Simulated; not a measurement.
# SnOs (built on the sites of a database entry of ZrRu): vibrational entropy S against temperature, fitted and tested on a withheld row

System: SnOs (built on the sites of a database entry of ZrRu), 1 Sn and 1 Os in the cell, space group Pm-3m. Cell as run: a = 3.254, b = 3.254, c = 3.254 Å, angles 90.0, 90.0, 90.0°, 2 atoms. From the study “SnOs (built on the sites of a database entry of ZrRu): from the cell to its phonons”.

Method: DFT PBE, scalar-relativistic, plane waves, norm-conserving pseudopotentials. Settings shared by all rows: cutoff 1006.82 eV, 12×12×12 k-mesh, 4×4×4 q-mesh, Methfessel-Paxton occupations, smearing width 0.15 eV. The program's warnings: eigensolver not converged. Spin-orbit coupling is left out, which can matter for the heavy elements here. A phonon run warned that its eigensolver left some bands unconverged in a pass. The starting cell was built on a prototype and not taken from a measurement, so the phase need not exist. These are harmonic frequencies at zero temperature: anharmonic shifts, linewidths and thermal expansion are left out.

Harmonic thermodynamic functions per atom, from the density of states. Interpolated from a 4×4×4 q mesh.

The table, with one value held back:

```csv
temperature (K),vibrational entropy S (J/mol-atom/K)
0,0.00
50,4.13
100,13.97
200,28.63
300,?
400,45.18
500,50.66
600,55.16
700,58.97
800,62.28
900,65.21
1000,67.83
```

Q: Fit the rows given and predict the vibrational entropy S at temperature = 300 K.

**Law.** At high temperature the harmonic entropy is S = 3R [ln(T/θ₀) + 1] + b/T², with kθ₀ the geometric mean of ħω, so S − 3R ln T is a straight line in 1/T² (3R = 24.943 J/(mol K), T in K). Only rows from 300 K up are used. In symbols, S − 3R ln T = c0 + c1 (10⁴/T²), with vibrational entropy S in J/mol-atom/K.

**Fit.** Least squares on 7 rows: the means are 0.026951 for 10⁴/T² and -104.408 for S − 3R ln T; the sums about the means are Sxx = 0.00210642 and Sxy = 0.00838093. So c1 = Sxy/Sxx = 3.9787 and c0 = -104.408 − c1 × 0.026951 = -104.515.

```csv
temperature (K),10⁴/T²,S − 3R ln T,computed,fit,computed − fit
400,0.0625,-104.2675,45.18,45.181,-0.001
500,0.04,-104.3535,50.66,50.658,0.002
600,0.027778,-104.4012,55.16,55.157,0.003
700,0.020408,-104.4362,58.97,58.972,-0.002
800,0.015625,-104.4569,62.28,62.284,-0.004
900,0.012346,-104.4649,65.21,65.209,0.001
1000,0.01,-104.4729,67.83,67.828,0.002
```

The intercept is 3R (1 − ln θ₀), so θ₀ = exp(1 − c0/3R) = 179 K, or 125 cm⁻¹.

**Prediction.** At temperature = 300 K, 10⁴/T² = 0.11111, the fit gives S − 3R ln T = -104.0729, so the law predicts 38.199 J/mol-atom/K. The computed value is 38.20 J/mol-atom/K, within one unit of its last digit of the prediction. The row lies beyond the fitted rows, so this is an extrapolation.

Cost of the run (DFPT phonons, PBE, SnOs, 2 atoms, k-mesh 12×12×12, cutoff 1006.8 eV, q-mesh 4×4×4): 10 min of wall time on 4 threads of Arm Neoverse V2, shared host.

[Logs are printed without paths, hosts, clocks, repeated set-up lines and the standing remarks that a program may print on its own settings, such as how far it seeks lower states.]

[Hosts, paths, dates, database ids (printed as entryN), source tags and the programs' standing remarks are cut or masked in the printed files.]
